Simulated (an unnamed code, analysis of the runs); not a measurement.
# Scatterers in a linear Hf chain, part 4 of 5

Which defect blocks the current most, and in which spin?

unnamed code; DFT PBE, plane waves, PAW; relaxation of a chain's period (the session's first sound run).

So far, conductance of the junction (G₀): step 5 (the open system, 13 atoms, defect C set into the chain) 1.49. Also absolute moment (μB): step 2 (relaxing the period) 0.169; step 3 (channels of the lead, other starting moments, k-mesh 1×1×31) 0.216.

### 7. Relaxing the junction, 12 atoms, defect one Hf replaced by Cd

This step: DFT PBE, plane waves, PAW; relaxation of a junction in a chain, ends held (unnamed code).

System of this step: linear Hf chain, one Hf replaced by Cd. The cell holds 12 atoms: 11 Hf and 1 Cd. Cell: a = 7.500 Å, b = 7.500 Å, c = 30.645 Å, α = 90.0°, β = 90.0°, γ = 90.0°. Regions: held atoms, 7 atoms (7 Hf); free atoms, 5 atoms (4 Hf and 1 Cd). Vacuum lies along a and b. The structure's axis is c.

5 atoms at the defect are free to relax, while 7 stay where the perfect chain has them, so that the ends still repeat as a lead.

File input.yaml:

```yaml
crystal:
  lattice:
    - [7.5, 0.0, 0.0]
    - [0.0, 7.5, 0.0]
    - [0.0, 0.0, 30.6449100335]
  atoms:
    - { symbol: Hf, position: [0.5, 0.5, 0.0], spin: 0.17 }
    - { symbol: Hf, position: [0.5, 0.5, 0.084850714], spin: 0.17 }
    - { symbol: Hf, position: [0.5, 0.5, 0.169701428], spin: 0.17 }
    - { symbol: Hf, position: [0.5, 0.5, 0.254552143], spin: 0.17 }
    - { symbol: Hf, position: [0.5, 0.5, 0.339402857], spin: 0.17 }
    - { symbol: Hf, position: [0.5, 0.5, 0.424253571], spin: 0.17 }
    - { symbol: Cd, position: [0.5, 0.5, 0.5] }
    - { symbol: Hf, position: [0.5, 0.5, 0.575746429], spin: 0.17 }
    - { symbol: Hf, position: [0.5, 0.5, 0.660597143], spin: 0.17 }
    - { symbol: Hf, position: [0.5, 0.5, 0.745447857], spin: 0.17 }
    - { symbol: Hf, position: [0.5, 0.5, 0.830298572], spin: 0.17 }
    - { symbol: Hf, position: [0.5, 0.5, 0.915149286], spin: 0.17 }
magnetization:
  spin_polarized: true
kpoints:
  mp_grid: { grid: [1, 1, 2] }
scf:
  occupations: { method: fermi_dirac, width: 0.05 }
hamiltonian:
  xc: pbe
relax:
  constraints: [{ sites: [0, 1, 2, 3, 9, 10, 11] }]
  f_tol: 0.03
  max_steps: 40
```

Command:

```
$ dft run input.yaml --threads 4 --pin off --max-ram 8192MiB --backend cpu --events-out ev --progress --plain --runs-dir out
```

Numbers of over 12 decimals in the logs are rounded to 6 here.

Log:

```text
[...]
Crystal: 12 atoms, lattice volume = 1723.776 Å³
Basis set: ecut = 420 eV, 33767 PW (Γ), exchange–correlation on 108×108×432 points (8 copies of the dense FFT grid, shifted against one another)
Bands: 185, of which v1, the nominal top of the filled ones, is band 153 counted from 1 (152 counted from 0)
Symmetry: 16 space group operations
[...]
k-points: 2
[...]
Starting moments: Σ|m| = 1.87 μB on 11 of 12 sites
[...]
SCF iter   1: F=—  HF=-181137.839574 eV  |F-HF|=—  |Δ(HF+E_count)|=         —  Δρ=1.48e-2 (↑1.48e-2 ↓1.48e-2)  dr2=2.85e1  dr2_m=1.39e-2  M=0.955 μB ∫|m|=0.957 μB  β_m=0.30  ethr=3.10e-3  ⟨swp⟩=7.0  Hψ=2707  notcnv=0
[...]
SCF iter  19: F=-181139.569603 eV  HF=-181139.569603 eV  |F-HF|=6.33e-8  |Δ(HF+E_count)|=   7.56e-8  Δρ=1.51e-6 (↑1.51e-6 ↓1.16e-6)  dr2=1.39e-7  dr2_m=1.89e-8  M=1.923 μB ∫|m|=2.132 μB  ethr=8.66e-11  ⟨swp⟩=2.0  Hψ=2152  notcnv=0
SCF 1 converged in 19 iterations: F = -181139.569603 eV  dr2 = 1.39e-7
[...]
relax step   1: F+E_penalty+E_count = -181139.56960306 eV  Δ(F+E_penalty+E_count) = +0.000e0 eV  max|allowed force component| = 6.187e0 eV/Å  Δτ_max = 0.0000 Å  (19 SCF iters, dr2 threshold 2.25e-5 eV, accepted)
[...]
SCF iter  11: F=-181141.247665 eV  HF=-181141.247666 eV  |F-HF|=1.31e-6  |Δ(HF+E_count)|=   3.25e-6  Δρ=4.26e-6 (↑4.26e-6 ↓3.98e-6)  dr2=1.51e-6  dr2_m=1.02e-7  M=2.559 μB ∫|m|=2.638 μB  ethr=1.85e-9  ⟨swp⟩=2.0  Hψ=2303  notcnv=0
SCF 2 converged in 11 iterations: F = -181141.247665 eV  dr2 = 1.51e-6
relax step   2: F+E_penalty+E_count = -181141.24766496 eV  Δ(F+E_penalty+E_count) = -1.678e0 eV  max|allowed force component| = 2.194e0 eV/Å  Δτ_max = 0.1998 Å  (11 SCF iters, dr2 threshold 1.00e-4 eV, accepted)
[...]
SCF iter  11: F=-181141.539628 eV  HF=-181141.539630 eV  |F-HF|=1.68e-6  |Δ(HF+E_count)|=   6.52e-6  Δρ=5.32e-6 (↑4.14e-6 ↓5.32e-6)  dr2=2.25e-6  dr2_m=2.27e-7  M=2.943 μB ∫|m|=3.018 μB  ethr=8.07e-10  ⟨swp⟩=2.0  Hψ=2220  notcnv=0
SCF 3 converged in 11 iterations: F = -181141.539628 eV  dr2 = 2.25e-6
relax step   3: F+E_penalty+E_count = -181141.53962836 eV  Δ(F+E_penalty+E_count) = -2.920e-1 eV  max|allowed force component| = 4.087e-1 eV/Å  Δτ_max = 0.1686 Å  (11 SCF iters, dr2 threshold 1.00e-4 eV, accepted)
[...]
relax step   4: F+E_penalty+E_count = -181141.54730342 eV  Δ(F+E_penalty+E_count) = -7.675e-3 eV  max|allowed force component| = 5.720e-2 eV/Å  Δτ_max = 0.0189 Å  (11 SCF iters, dr2 threshold 1.04e-5 eV, accepted)
SCF iter   1: F=—  HF=-181141.547979 eV  |F-HF|=—  |Δ(HF+E_count)|=         —  Δρ=8.45e-5 (↑8.45e-5 ↓7.33e-5)  dr2=5.90e-4  dr2_m=5.64e-6  M=2.885 μB ∫|m|=2.954 μB  β_m=0.65  ethr=2.27e-6  ⟨swp⟩=2.5  Hψ=972  notcnv=0  defer=4
[...]
SCF iter  10: F=-181141.547487 eV  HF=-181141.547487 eV  |F-HF|=4.42e-9  |Δ(HF+E_count)|=   4.13e-9  Δρ=1.87e-7 (↑1.87e-7 ↓1.04e-7)  dr2=5.13e-9  dr2_m=2.72e-10  M=2.889 μB ∫|m|=2.957 μB  ethr=1.12e-12  ⟨swp⟩=1.0  Hψ=2110  notcnv=0
SCF 5 converged in 10 iterations: F = -181141.547487 eV  dr2 = 5.13e-9
relax step   5: F+E_penalty+E_count = -181141.54748702 eV  Δ(F+E_penalty+E_count) = -1.836e-4 eV  max|allowed force component| = 2.369e-3 eV/Å  Δτ_max = 0.0037 Å  (10 SCF iters, accepted)
SCF converged after 10 iterations
Magnetization: 2.8889 μB (154.4445 up, 151.5555 down)
Absolute magnetization: 2.9758 μB (∫|ρ↑−ρ↓|, with the PAW one-centre terms)
[...]
Per-site moments (μB) at R_I (Å): [(0.00948659, 1.072600), (0.135073, 1.072600), (0.074216, 1.072600), (0.113153, 1.041281), (0.078748, 0.959985), (0.100445, 0.959985), (0.00234946, 1.101446), (0.100445, 0.959985), (0.078748, 0.959985), (0.113153, 1.041281), (0.074216, 1.072600), (0.135073, 1.072600)]
Free energy (F): -181141.547487 eV
[...]
Internal energy: -181141.350755 eV  (E = F + TS)
E sigma→0 (E₀):  -181141.449121 eV
Entropy (-TS):   -0.196732 eV (-16.394 meV/atom)
Fermi energy:    0.339198 eV
[...]
--- Forces (eV/Å), atoms counted from 1 ---
  atom   1  Hf    -0.00000000     0.00000000     0.00000000
  atom   2  Hf     0.00000000     0.00000000    -0.43140643
  atom   3  Hf     0.00000000     0.00000000     0.77962420
  atom   4  Hf     0.00000000     0.00000000    -1.93149981
  atom   5  Hf    -0.00000000    -0.00000000    -0.00236896
  atom   6  Hf     0.00000000     0.00000000    -0.00096482
  atom   7  Cd     0.00000000     0.00000000     0.00000000
  atom   8  Hf     0.00000000     0.00000000     0.00096482
  atom   9  Hf    -0.00000000    -0.00000000     0.00236896
  atom  10  Hf     0.00000000     0.00000000     1.93149981
  atom  11  Hf     0.00000000     0.00000000    -0.77962420
  atom  12  Hf     0.00000000     0.00000000     0.43140643
  max |Σ_I F_I| component: 1.11e-16 eV/Å
--- Relaxed structure (5 steps of the walk, 5 accepted, 0 SCFs on fresh bases) ---
  F+E_penalty+E_count = -181141.54748702 eV   max|allowed force component| = 2.369e-3 eV/Å
  atoms:
    - { symbol: Hf, position: [0.5, 0.5, 0.0] }
    - { symbol: Hf, position: [0.5, 0.5, 0.084850714] }
    - { symbol: Hf, position: [0.5, 0.5, 0.169701428] }
    - { symbol: Hf, position: [0.5, 0.5, 0.254552143] }
    - { symbol: Hf, position: [0.5, 0.5, 0.336925] }
    - { symbol: Hf, position: [0.5, 0.5, 0.412867] }
    - { symbol: Cd, position: [0.5, 0.5, 0.5] }
    - { symbol: Hf, position: [0.5, 0.5, 0.587133] }
    - { symbol: Hf, position: [0.5, 0.5, 0.663075] }
    - { symbol: Hf, position: [0.5, 0.5, 0.745447857] }
    - { symbol: Hf, position: [0.5, 0.5, 0.830298572] }
    - { symbol: Hf, position: [0.5, 0.5, 0.915149286] }
```

Run time: 4.1 min. Hardware: 4 threads of Arm Neoverse V1, shared host; peak memory 4.6 GiB; 16 min of CPU time.

Step by step:

| step | energy less that of the first step (eV) | largest force component (eV/Å) |
| --- | --- | --- |
| 1 | 0.0000 | 6.1870 |
| 2 | -1.6781 | 2.1938 |
| 3 | -1.9700 | 0.4087 |
| 4 | -1.9777 | 0.0572 |
| 5 | -1.9779 | 0.0024 |

The run keeps the 16 symmetry operations that it works with, so distortions that break them were not tested.

The atoms that moved most (Å):

| atom | dx | dy | dz | length |
| --- | --- | --- | --- | --- |
| Hf6 | 0.000 | 0.000 | -0.349 | 0.349 |
| Hf8 | 0.000 | 0.000 | 0.349 | 0.349 |
| Hf5 | 0.000 | 0.000 | -0.076 | 0.076 |
| Hf9 | 0.000 | 0.000 | 0.076 | 0.076 |

This step gave:

```
energy at zero smearing : -181141.4491 eV
total moment            : 2.889 μB
absolute moment         : 2.976 μB
```

Site moment by atom:

| atom | site moment (μB) |
| --- | --- |
| Hf1 | 0.009 |
| Hf2 | 0.135 |
| Hf3 | 0.074 |
| Hf4 | 0.113 |
| Hf5 | 0.079 |
| Hf6 | 0.100 |
| Cd7 | 0.002 |
| Hf8 | 0.100 |
| Hf9 | 0.079 |
| Hf10 | 0.113 |
| Hf11 | 0.074 |
| Hf12 | 0.135 |

The largest force component on a free atom ends at 0.002 eV/Å, under the limit of 0.03. Cd ends nearest to Hf at 2.67 Å and Hf at 2.67 Å.

### 8. Transmission between the leads, 12 atoms, defect one Hf replaced by Cd

This step: DFT PBE, plane waves, PAW; transmission of a junction in a chain (unnamed code).

The transmission is computed for this geometry in the same way.

File input.yaml:

```yaml
crystal:
  lattice:
    - [7.5, 0.0, 0.0]
    - [0.0, 7.5, 0.0]
    - [0.0, 0.0, 30.6449100335]
  atoms:
    - { symbol: Hf, position: [0.5, 0.5, 0.0], spin: 0.17 }
    - { symbol: Hf, position: [0.5, 0.5, 0.084850714], spin: 0.17 }
    - { symbol: Hf, position: [0.5, 0.5, 0.169701428], spin: 0.17 }
    - { symbol: Hf, position: [0.5, 0.5, 0.254552143], spin: 0.17 }
    - { symbol: Hf, position: [0.5, 0.5, 0.3369252986], spin: 0.23 }
    - { symbol: Hf, position: [0.5, 0.5, 0.4128673257], spin: 0.29 }
    - { symbol: Cd, position: [0.5, 0.5, 0.5] }
    - { symbol: Hf, position: [0.5, 0.5, 0.5871326743], spin: 0.29 }
    - { symbol: Hf, position: [0.5, 0.5, 0.6630747014], spin: 0.23 }
    - { symbol: Hf, position: [0.5, 0.5, 0.745447857], spin: 0.17 }
    - { symbol: Hf, position: [0.5, 0.5, 0.830298572], spin: 0.17 }
    - { symbol: Hf, position: [0.5, 0.5, 0.915149286], spin: 0.17 }
magnetization:
  spin_polarized: true
kpoints:
  mp_grid: { grid: [1, 1, 4] }
scf:
  occupations: { method: fermi_dirac, width: 0.05 }
hamiltonian:
  xc: pbe
output:
  transmission:
    e_range: [-2, 2]
    de: 0.035
    kmesh: [1, 1]
    reduced_basis: true
    leads: [[11, 0]]
  dos: { projected: true, e_range: [-4, 3] }
  write_potential: true
  write_density: true
  volumetric_format: npy
```

Log:

```text
[...]
Crystal: 12 atoms, lattice volume = 1723.776 Å³
Basis set: ecut = 420 eV, 33767 PW (Γ)
Bands: 185, of which v1, the nominal top of the filled ones, is band 153 counted from 1 (152 counted from 0)
Symmetry: 16 space group operations
[...]
k-points: 3 of 4
[...]
Starting moments: Σ|m| = 2.23 μB on 11 of 12 sites
[...]
SCF iter   1: F=—  HF=-181138.453721 eV  |F-HF|=—  |Δ(HF+E_count)|=         —  Δρ=1.57e-2 (↑1.54e-2 ↓1.57e-2)  dr2=3.22e1  dr2_m=2.38e-2  M=1.200 μB ∫|m|=1.209 μB  β_m=0.30  ethr=3.10e-3  ⟨swp⟩=7.0  Hψ=3943  notcnv=0
[...]
SCF iter  21: F=-181141.534346 eV  HF=-181141.534346 eV  |F-HF|=5.03e-9  |Δ(HF+E_count)|=   3.29e-9  Δρ=1.55e-7 (↑1.55e-7 ↓1.08e-7)  dr2=5.77e-9  dr2_m=1.71e-10  M=3.248 μB ∫|m|=3.294 μB  ethr=2.20e-12  ⟨swp⟩=3.0  Hψ=2649  notcnv=0
SCF 1 converged in 21 iterations: F = -181141.534346 eV  dr2 = 5.77e-9
[...]
transmission: 78 of 468 steps passed
transmission: 117 of 468 steps passed
[...]
transmission: 468 of 468 steps passed
[...]
SCF converged after 21 iterations
Magnetization: 3.2476 μB (154.6238 up, 151.3762 down)
Absolute magnetization: 3.3127 μB (∫|ρ↑−ρ↓|, with the PAW one-centre terms)
[...]
Per-site moments (μB) at R_I (Å): [(0.020133, 1.072600), (0.143004, 1.072600), (0.078877, 1.072600), (0.138587, 1.041281), (0.087931, 0.959985), (0.099917, 0.959985), (0.00333099, 1.101446), (0.099917, 0.959985), (0.087931, 0.959985), (0.138587, 1.041281), (0.078877, 1.072600), (0.143004, 1.072600)]
Free energy (F): -181141.534346 eV
[...]
Internal energy: -181141.334328 eV  (E = F + TS)
E sigma→0 (E₀):  -181141.434337 eV
Entropy (-TS):   -0.200018 eV (-16.668 meV/atom)
Fermi energy:    0.345892 eV
[...]
--- Band table (eV; the first three rows and the last of 6) ---
  k-point 0 ↑: bands = [... 149 lower, 0.0671, 0.0892, 0.0892, 0.2151, 0.2407, 0.2789, 0.3910, 0.3910, ... 28 higher]
  k-point 1 ↑: bands = [... 149 lower, 0.0330, 0.0330, 0.1803, 0.2417, 0.2770, 0.3662, 0.4081, 0.4604, ... 28 higher]
  k-point 2 ↑: bands = [... 149 lower, -0.0173, -0.0173, 0.1897, 0.2428, 0.2751, 0.4101, 0.5015, 0.5346, ... 28 higher]
  k-point 2 ↓: bands = [... 149 lower, 0.0818, 0.0818, 0.4503, 0.5395, 0.5903, 0.6126, 0.6429, 0.6540, ... 28 higher]
--- Transmission ---
  basis      : 497 plane waves across, 39 finite elements along
  points     : 1, standing for a mesh of 1 x 1
[...]
filled         : 44.7 meV under the level at which it is neutral
    channels       : 4.000000e0 up, 4.000000e0 down
[...]
junction   : crystal 0 to crystal 0, 0.60 to 28.65 Å
    transmission   : 1.395092e0 up, 1.370005e0 down
[...]
conductance    : 1.9070e14 S/m² at 300 K (1.8998e14 on every other energy)
[...]
resistance     : 3.5367e-3 Ω µm² beyond half of each lead's own
```

Run time: 4.1 min. Hardware: 4 threads; peak memory 5.6 GiB.

Numbers from this step:

| Property | Result |
| --- | --- |
| energy at zero smearing | -181141.4343 eV |
| total moment | 3.248 μB |
| absolute moment | 3.313 μB |
| transmission at the energy nearest the Fermi level, spin up | 1.395 |
| transmission at the energy nearest the Fermi level, spin down | 1.370 |
| channels at the energy nearest the Fermi level, spin up | 4 |
| step of the lead's Hamiltonian | 177 meV |
| conductance of the junction | 1.384 G₀ |

Transmission against energy, zero at the Fermi level:

| energy (eV) | spin up | spin down |
| --- | --- | --- |
| -2.000 | 0.959 | 0.961 |
| -1.895 | 0.980 | 0.961 |
| -1.790 | 0.988 | 0.957 |
| -1.685 | 0.986 | 0.949 |
| -1.615 | 0.974 | 0.940 |
| -1.510 | 0.922 | 0.922 |
| -1.405 | 0.801 | 0.897 |
| -1.300 | 0.722 | 1.19 |
| -1.195 | 0.541 | 1.02 |
| -1.090 | 0.133 | 0.883 |
| -0.985 | 1.03 | 0.748 |
| -0.915 | 1.08 | 0.929 |
| -0.810 | 1.09 | 0.945 |
| -0.705 | 1.10 | 1.01 |
| -0.600 | 1.13 | 1.05 |
| -0.495 | 1.17 | 1.10 |
| -0.390 | 1.23 | 1.14 |
| -0.285 | 1.29 | 1.19 |
| -0.215 | 1.33 | 1.23 |
| -0.110 | 1.37 | 1.30 |
| -0.005 | 1.40 | 1.37 |
| 0.100 | 1.41 | 1.43 |
| 0.205 | 1.43 | 1.49 |
| 0.310 | 1.48 | 1.55 |
| 0.415 | 1.59 | 1.60 |
| 0.485 | 1.71 | 1.66 |
| 0.590 | 1.95 | 1.82 |
| 0.695 | 2.29 | 2.14 |
| 0.800 | 2.69 | 2.64 |
| 0.835 | 2.67 | 2.74 |
| 0.905 | 1.79 | 2.55 |
| 1.010 | 0.793 | 1.64 |
| 1.115 | 0.582 | 1.03 |
| 1.185 | 0.549 | 0.778 |
| 1.290 | 0.507 | 0.647 |
| 1.395 | 0.486 | 0.608 |
| 1.500 | 0.508 | 0.542 |
| 1.605 | 0.631 | 0.390 |
| 1.710 | 0.947 | 0.114 |
| 1.815 | 0.979 | 0.886 |
| 1.885 | 0.989 | 0.980 |

Table of open channels of the lead by energy, zero at the Fermi level:

| energy (eV) | spin up | spin down |
| --- | --- | --- |
| -2.00 | 1 | 1 |
| -1.90 | 1 | 1 |
| -1.79 | 1 | 1 |
| -1.69 | 1 | 1 |
| -1.58 | 1 | 1 |
| -1.48 | 1 | 1 |
| -1.37 | 3 | 1 |
| -1.23 | 3 | 3 |
| -1.12 | 3 | 3 |
| -1.02 | 3 | 3 |
| -0.92 | 4 | 4 |
| -0.81 | 4 | 4 |
| -0.70 | 4 | 4 |
| -0.60 | 4 | 4 |
| -0.49 | 4 | 4 |
| -0.39 | 4 | 4 |
| -0.28 | 4 | 4 |
| -0.18 | 4 | 4 |
| -0.07 | 4 | 4 |
| -0.01 | 4 | 4 |
| 0.07 | 5 | 4 |
| 0.17 | 5 | 5 |
| 0.28 | 6 | 6 |
| 0.38 | 6 | 6 |
| 0.48 | 6 | 6 |
| 0.59 | 6 | 6 |
| 0.69 | 6 | 6 |
| 0.80 | 6 | 6 |
| 0.91 | 6 | 6 |
| 1.01 | 6 | 6 |
| 1.11 | 6 | 6 |
| 1.22 | 4 | 4 |
| 1.36 | 4 | 4 |
| 1.47 | 4 | 4 |
| 1.57 | 4 | 4 |
| 1.68 | 3 | 3 |
| 1.78 | 3 | 3 |
| 1.89 | 3 | 3 |
| 1.99 | 3 | 3 |

Projected DOS an atom over height of the atomic layer and energy from the Fermi level. Layers: Hf Hf Hf Hf Hf Hf Cd Hf Hf Hf Hf Hf (hydrogen named only where alone); broadened by a Gaussian of 0.15 eV, since few k-points sample the long cell.

Ten even steps from '0' (0.05 states/eV) to '9' (4.37 states/eV), each cell a mean:
```
436323032363
454624042645
756836063865
867648084676
786769096768
594857075849
444535053544
424313031342
335223032253
455244044255
653364046335
343675057634
111232023211
000001010000
000000000000
000000000000
000000000000
100000000000
000100000100
001100000110
111100000111
111000000011
```
Columns: height of the atomic layer (Å) from 0 to 28.0 (not evenly spaced); rows upwards: energy from the Fermi level (eV) from -3.98 to 1.47.

The conductance is 1.38 G₀, with 4 spin-up and 4 spin-down channels open in the lead. The lead's Hamiltonian steps by 177.0 meV, which the program calls too much for a lead.

### 9. Conductance and thermopower from T(E), 12 atoms

This step: Landauer integrals over the computed T(E), interpolated linearly between its energies (analysis of the runs above).

This step gave:

| Quantity | Value |
| --- | --- |
| conductance at 300 K, interpolated from T(E) | 1.384 G₀ |
| thermopower at 300 K | -2.139 μV/K |
| Lorenz number over L0 | 0.9977 |
| spin polarisation of the transmission | 0.8307 % |

T(E) held rigid; rough near sharp steps of T(E). The conductance at 300 K by shift of the leads' level:

shift of the leads' level (eV), conductance at 300 K (G₀) and a bar from the least value:
```
    -1.65       0.96 #######
    -1.55       0.94 ######
    -1.40       0.87 #####
    -1.30       0.91 ######
    -1.20       0.79 ####
    -1.10       0.62 #
    -0.95       0.94 ######
    -0.85       1.01 #######
    -0.75       1.04 ########
    -0.65       1.07 ########
    -0.50       1.13 #########
    -0.40       1.18 ##########
    -0.30       1.24 ###########
    -0.15       1.32 ############
    -0.05       1.36 #############
     0.05       1.40 #############
     0.15       1.44 ##############
     0.30       1.51 ###############
     0.40       1.59 ################
     0.50       1.71 ##################
     0.65       2.07 ########################
     0.75       2.44 #############################
     0.85       2.50 ##############################
     0.95       1.72 ##################
     1.10       0.88 ######
     1.20       0.65 ##
     1.30       0.58 #
     1.40       0.55 
     1.55       0.52 
     1.65       0.53
```

T(E) held rigid; rough near sharp steps of T(E). Table of thermopower at 300 K by shift of the leads' level:

| shift of the leads' level (eV) | thermopower at 300 K (μV/K) |
| --- | --- |
| -1.65 | 1.23 |
| -1.55 | 2.90 |
| -1.40 | -0.594 |
| -1.30 | 3.04 |
| -1.20 | 13.0 |
| -1.10 | 18.9 |
| -0.95 | -19.7 |
| -0.85 | -2.05 |
| -0.75 | -2.45 |
| -0.65 | -2.46 |
| -0.50 | -2.85 |
| -0.40 | -3.17 |
| -0.30 | -3.27 |
| -0.15 | -2.81 |
| -0.05 | -2.33 |
| 0.05 | -1.93 |
| 0.15 | -1.90 |
| 0.30 | -2.93 |
| 0.40 | -4.55 |
| 0.50 | -7.12 |
| 0.65 | -11.4 |
| 0.75 | -9.55 |
| 0.85 | 11.6 |
| 0.95 | 35.4 |
| 1.10 | 27.0 |
| 1.20 | 16.5 |
| 1.30 | 5.28 |
| 1.40 | 3.32 |
| 1.55 | 0.483 |
| 1.65 | -6.12 |

The two levels move by half the bias each and T(E) is held rigid. Current from the zero-bias T(E) against bias:

| bias (V) | current from the zero-bias T(E) (μA) |
| --- | --- |
| 0.000 | 0 |
| 0.100 | 10.7 |
| 0.200 | 21.4 |
| 0.300 | 32.1 |
| 0.400 | 42.8 |
| 0.500 | 53.4 |
| 0.600 | 64.1 |
| 0.700 | 74.7 |
| 0.800 | 85.4 |
| 0.900 | 96.2 |
| 1.000 | 107 |
| 1.100 | 118 |
| 1.200 | 130 |
| 1.300 | 142 |
| 1.400 | 154 |
| 1.500 | 167 |
| 1.600 | 181 |
| 1.700 | 195 |
| 1.800 | 208 |
| 1.900 | 219 |
| 2.000 | 228 |

The thermopower is -2.14 μV/K. The Lorenz ratio is 1.00, where the Wiedemann-Franz law gives 1. Moving the level by up to 0.1 eV either way gives -2.6 to -1.8 μV/K.

(Continued in part 5 of 5.)

[Logs are printed without paths, hosts, clocks, repeated set-up lines and the standing remarks that a program may print on its own settings, such as how far it seeks lower states.]

[Hosts, paths, dates, database ids (printed as entryN), source tags and the programs' standing remarks are cut or masked in the printed files.]
